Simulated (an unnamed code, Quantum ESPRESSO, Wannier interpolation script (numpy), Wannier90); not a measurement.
# Spin Hall response of honeycomb Sb sheet capped with H on both sides

Aim: the intrinsic spin Hall conductivity of honeycomb Sb sheet capped with H on both sides and its change with filling.

Method: PBE, plane waves, spinors with spin–orbit coupling; Wannier interpolation on the unnamed code's states.

Most raw output is cut from this account.

### Step 1. Starting point

The cell holds 4 atoms: 2 Sb and 2 H. Cell: a = 5.097 Å, b = 5.097 Å, c = 16.550 Å, α = 90.0°, β = 90.0°, γ = 120.0°. own sheet built from covalent radii, 13 A of vacuum; start for a relaxation. Vacuum lies along c.

 

### Step 2. Coarse relaxation

The built sheet is only a guess, so atoms and in-plane cell are relaxed first, cheaply: no spin–orbit coupling and a coarse mesh. The height of the cell is held.

Input file input.yaml:

```yaml
crystal:
  lattice:
    - [5.096572, 0.0, 0.0]
    - [-2.548286, 4.413761, 0.0]
    - [0.0, 0.0, 16.55]
  atoms:
    - { symbol: Sb, position: [0.33333333, 0.66666667, 0.50453172] }
    - { symbol: Sb, position: [0.66666667, 0.33333333, 0.49546828] }
    - { symbol: H, position: [0.33333333, 0.66666667, 0.60725076] }
    - { symbol: H, position: [0.66666667, 0.33333333, 0.39274924] }
kpoints:
  mp_grid: { grid: [4, 4, 1] }
scf:
  occupations: { method: fermi_dirac, width: 0.05 }
  max_iter: 100
  lower_state_search: "off"
hamiltonian:
  xc: pbe
  pseudopotentials: { kind: paw, paw: { folder: soft_1 } }
relax:
  adjacent_minimum: "off"
  f_tol: 0.05
  max_steps: 40
  cell: { fix: [c, alpha, beta] }
```

Command:

```bash
dft run input.yaml --threads 4 --pin off --max-ram 10240MiB --backend cpu --events-out ev --progress --plain --runs-dir out
```

The job ended after 3.2 s (4 threads of Arm Neoverse V1, shared host; peak memory 0.52 GiB).

Relaxation path:

```tsv
step	energy less that of the first step (eV)	largest force component (eV/Å)	pressure (GPa)	volume (Å³)
1	0.0000	0.8449	0.86	372.29
2	-0.1124	0.6417	0.09	387.35
3	-0.1578	0.1153	0.07	394.86
4	-0.1614	0.0115	0.02	399.83
5*	-0.1636	0.0107	0.02	399.83
```

Relaxation steps marked * repeat the geometry before them on a plane-wave basis chosen anew for their cell, so energy and pressure can jump there.

The run keeps the 12 symmetry operations that it works with, so distortions that break them were not tested.

```tsv
cell as run	before	after	change
a (Å)	5.097	5.282	+3.6 %
b (Å)	5.097	5.282	+3.6 %
```

The atoms that moved most (Å, along periodic axes as changes of fractional coordinates times the final cell, across vacuum about the mean position):

```tsv
atom	dx	dy	dz	length
Sb1	0.000	0.000	-0.116	0.116
Sb2	0.000	0.000	0.116	0.116
H4	0.000	0.000	0.092	0.092
H3	0.000	0.000	-0.092	0.092
```

### Step 3. Relaxation

A finer mesh and a tighter force limit carry the relaxation on; a new start also renews the basis for the changed cell.

input.yaml, the sections that differ from step 2:

```yaml
crystal:
  lattice:
    - [5.2816851663, 0.0, 0.0]
    - [-2.6408425831, 4.5740735288, 0.0]
    - [0.0, 0.0, 16.55]
  atoms:
    - { symbol: Sb, position: [0.3333333333, 0.6666666667, 0.4975065636] }
    - { symbol: Sb, position: [0.6666666667, 0.3333333333, 0.5024934364] }
    - { symbol: H, position: [0.3333333333, 0.6666666667, 0.601677372] }
    - { symbol: H, position: [0.6666666667, 0.3333333333, 0.398322628] }
kpoints:
  mp_grid: { grid: [5, 5, 1] }
relax:
  adjacent_minimum: "off"
  f_tol: 0.01
  max_steps: 60
  cell: { fix: [c, alpha, beta] }
# scf, hamiltonian: as in step 2
```

Elapsed: 1.8 s, on 4 threads; peak memory 0.56 GiB; 6.3 s of CPU time.

Little changed from the start: no atom moved by 0.005 Å and no cell edge by 0.1 %.

### Step 4. SCF on spinors

Without spin–orbit coupling the spin Hall conductivity of a non-magnetic crystal vanishes, so the run uses two-component states. It also sets the energy scale for the windows of the Wannier step. A path through the zone is solved too, as a test for the model.

Edit input.yaml of step 3 so:

```diff
@@ -12,5 +12,13 @@
   mp_grid: { grid: [5, 5, 1] }
+  band_path:
+    path:
+      - [0.0, 0.0, 0.0]
+      - [0.5, 0.0, 0.0]
+      - [0.3333333333, 0.3333333333, 0.0]
+      - [0.0, 0.0, 0.0]
+    npoints: 15
 scf:
   occupations: { method: fermi_dirac, width: 0.05 }
-  max_iter: 100
+  n_extra_bands: 10
+  max_iter: 120
   lower_state_search: "off"
@@ -18,7 +26,10 @@
   xc: pbe
-  pseudopotentials: { kind: paw, paw: { folder: soft_1 } }
-relax:
-  adjacent_minimum: "off"
-  f_tol: 0.01
-  max_steps: 60
-  cell: { fix: [c, alpha, beta] }
+  pseudopotentials: { kind: paw_fr, paw: { folder: soft_1 } }
+magnetization:
+  noncollinear: true
+  spin_orbit: true
+output:
+  write_bands: true
+  eigenvalues: true
+checkpoint:
+  write: ck
```

It took 30 s on 4 threads; peak memory 1.4 GiB.

Numbers from this step:

```yaml
fermi_energy: -1.582 eV
gap_the_smaller_of_mesh_and_path: 0.424 eV
```

The run, held to time reversal, converged; its Fermi energy lies at -1.58 eV on this program's zero.

### Step 5. Topological invariants

The run restarts from the converged density, follows the filled states over planes of the zone, and reads parities where the symmetry of the state allows it.

Edit input.yaml of step 4 so:

```diff
@@ -12,9 +12,2 @@
   mp_grid: { grid: [5, 5, 1] }
-  band_path:
-    path:
-      - [0.0, 0.0, 0.0]
-      - [0.5, 0.0, 0.0]
-      - [0.3333333333, 0.3333333333, 0.0]
-      - [0.0, 0.0, 0.0]
-    npoints: 15
 scf:
@@ -30,6 +23,5 @@
   spin_orbit: true
+checkpoint:
+  read: ck
 output:
-  write_bands: true
-  eigenvalues: true
-checkpoint:
-  write: ck
+  topological_invariants: true
```

The job ended after 20 s (4 threads; peak memory 1.2 GiB).

Planes of the zone:

```tsv
normal	place	result
b3	centre	ν = 1
```

Odd-parity filled bands at the time-reversal-invariant points:

```tsv
k	odd bands
(0.0, 0.0, 0.0)	14
(0.0, 0.5, 0.0)	16
(0.5, 0.0, 0.0)	16
(0.5, 0.5, 0.0)	16
```

The Z₂ index is 1: the filled bands are those of a quantum spin Hall system, with protected edge states across the direct gap.

### Step 6. Wannier functions

The dense sums are done on a tight-binding model made from this coarse mesh. The frozen window covers the Fermi energy, where the model has to be best; the outer window reaches high to give the trial orbitals states to project on.

Trial orbitals: Sb 5s, Sb 5p and H 1s (20 spinor functions). The windows are counted from -1.31 eV, midway between the highest filled and the lowest empty state of the run before: outer to 10.0 eV above it, frozen to 2.7 eV.

Edit input.yaml of step 5 so:

```diff
@@ -26,2 +26,9 @@
 output:
-  topological_invariants: true
+  wannier:
+    kmesh: [3, 3, 1]
+    projections:
+      - { species: Sb, l: s, shell: 5 }
+      - { species: Sb, l: p, shell: 5 }
+      - { species: H, l: s, shell: 1 }
+    seedname: w
+    disentanglement: { window: [-13.07, 8.69], frozen_window: [-13.07, 1.43] }
```

Run time: 67 s. Hardware: 4 threads; peak memory 2.1 GiB.

The run warns that some states missed the solver's threshold; the test on the path below shows whether that reached the model.

The run wrote the overlaps, projections and energies for the next step.

### Step 7. Sums over the zone

Now the model is summed over the zone. Several meshes show the convergence; the finer ones use the symmetry of the state to skip equivalent points.

A script picks the subspace from the projections, lowers the spread by a short descent, and takes spin and orbital operators from the orthonormalised projections. Pairs of states closer than 0.02 eV are damped in the spin and orbital sums (the key broadening serves the optics alone). Meshes are rounded to multiples of the Wannier mesh, and the results are averaged over the point group, which imposes its zeros and equalities. The tops of the windows are set anew from the energies on the Wannier mesh. The cell holds 16.6 Å along the normal, vacuum included. Logs give S/cm of that cell; tables and results give the sheet's conductance, and components with a current or field along the normal have no meaning.

Input file berry.in:

```
seed = w
model = projections
fermi_energy = -1.30962
temperature = 100
threads = 4
meshes = 36 36 1  75 75 1  114 114 1
reduce_mesh = true
outer_window = -13.07 8.62
frozen_window = -13.07 1.80
subspace_iterations = 15
spread_steps = 150
start = atomic
broadening = 0.05
bands_file = bands.tsv
path = 0 0 0  0.5 -0 0  0.33333333 0.33333333 0  0 0 0
check_window = 1.71
```

Command:

```bash
python berry.py berry.in
```

Wall time 2 s (4 threads); peak memory 0.1 GiB; 4.3 s of CPU time.

The model misses the run's bands near the Fermi energy by more than 50 meV r.m.s. or 400 meV, so its sums are not taken as properties.

This step gave:

```yaml
least_singular_value_of_the_projections: 0.4424
miss_along_the_path_near_the_fermi_energy_r_m_s: 0.07265 eV
miss_along_the_path_near_the_fermi_energy_largest: 0.1960 eV
```

### Step 8. Another try

This run tests a mistake that is easy to make.

Input file berry.in:

```
seed = w
model = projections
fermi_energy = -1.30962
temperature = 100
threads = 4
meshes = 36 36 1  75 75 1
reduce_mesh = true
subspace_iterations = 15
spread_steps = 150
start = atomic
broadening = 0.05
outer_window = -13.07 -0.31
frozen_window = -13.07 -1.31
bands_file = bands.tsv
path = 0 0 0  0.5 -0 0  0.33333333 0.33333333 0  0 0 0
check_window = 1.71
```

Command:

```bash
python berry.py berry.in
```

Elapsed: 0.54 s, on 4 threads; peak memory 0.1 GiB.

The run ended with an error.

The program's message: “Error: fewer states in the outer window than functions at some k-point”

The change that led to it: outer_window = "-13.07 -0.31" and frozen_window = "-13.07 -1.31".

The subspace is picked from the outer window, which must hold at least as many states as functions at every k-point. Its top has to go up.

### Step 9. Another try

Edit input.yaml of step 6 so:

```diff
@@ -33,2 +33,7 @@
     seedname: w
-    disentanglement: { window: [-13.07, 8.69], frozen_window: [-13.07, 1.43] }
+    disentanglement: { window: [-13.07, -0.81], conv_tol: 1.0e-07, mix: 1.0 }
+    minimise: true
+    stability_check: false
+    conv_tol: 1.0e-05
+    max_iter: 1500
+    write_tb: true
```

Command:

```bash
dft run input.yaml --threads 4 --pin off --max-ram 10240MiB --backend cpu --events-out ev --progress --plain --runs-dir out
```

Elapsed: 7.8 s, on 4 threads; peak memory 1.2 GiB.

The run ended with an error.

The program's message: “Error: output.wannier: at mesh point 0 (counted from 0) output.wannier.disentanglement.window holds 14 states for 20 functions, beside 0 of inner shells that are left out. Raise the window's top, and …”

The fault put into the input: outer window too narrow.

The subspace is picked from the outer window, which must hold at least as many states as functions at every k-point. Its top has to go up.

### Step 10. Outcome

```json
{
 "Hall conductivities": "none obtained"
}
```

**Reading.** No Hall value is taken from this chain: the model missed its limits, as told above.

[Logs and program files are shortened in this print: banners, set-up blocks, solver, clock and traceback lines can be left out without a mark of their own.]

[Logs are printed without paths, hosts, clocks, repeated set-up lines and the standing remarks that a program may print on its own settings, such as how far it seeks lower states.]

[Hosts, paths, dates, database ids (printed as entryN), source tags and the programs' standing remarks are cut or masked in the printed files.]

[Where a cell is said to come from a database of computed structures, the database is the Materials Project.]

[Lattice constants of own cells that a recipe calls measured were typed without a cited source.]

[This study's Quantum ESPRESSO runs used version 7.5.]
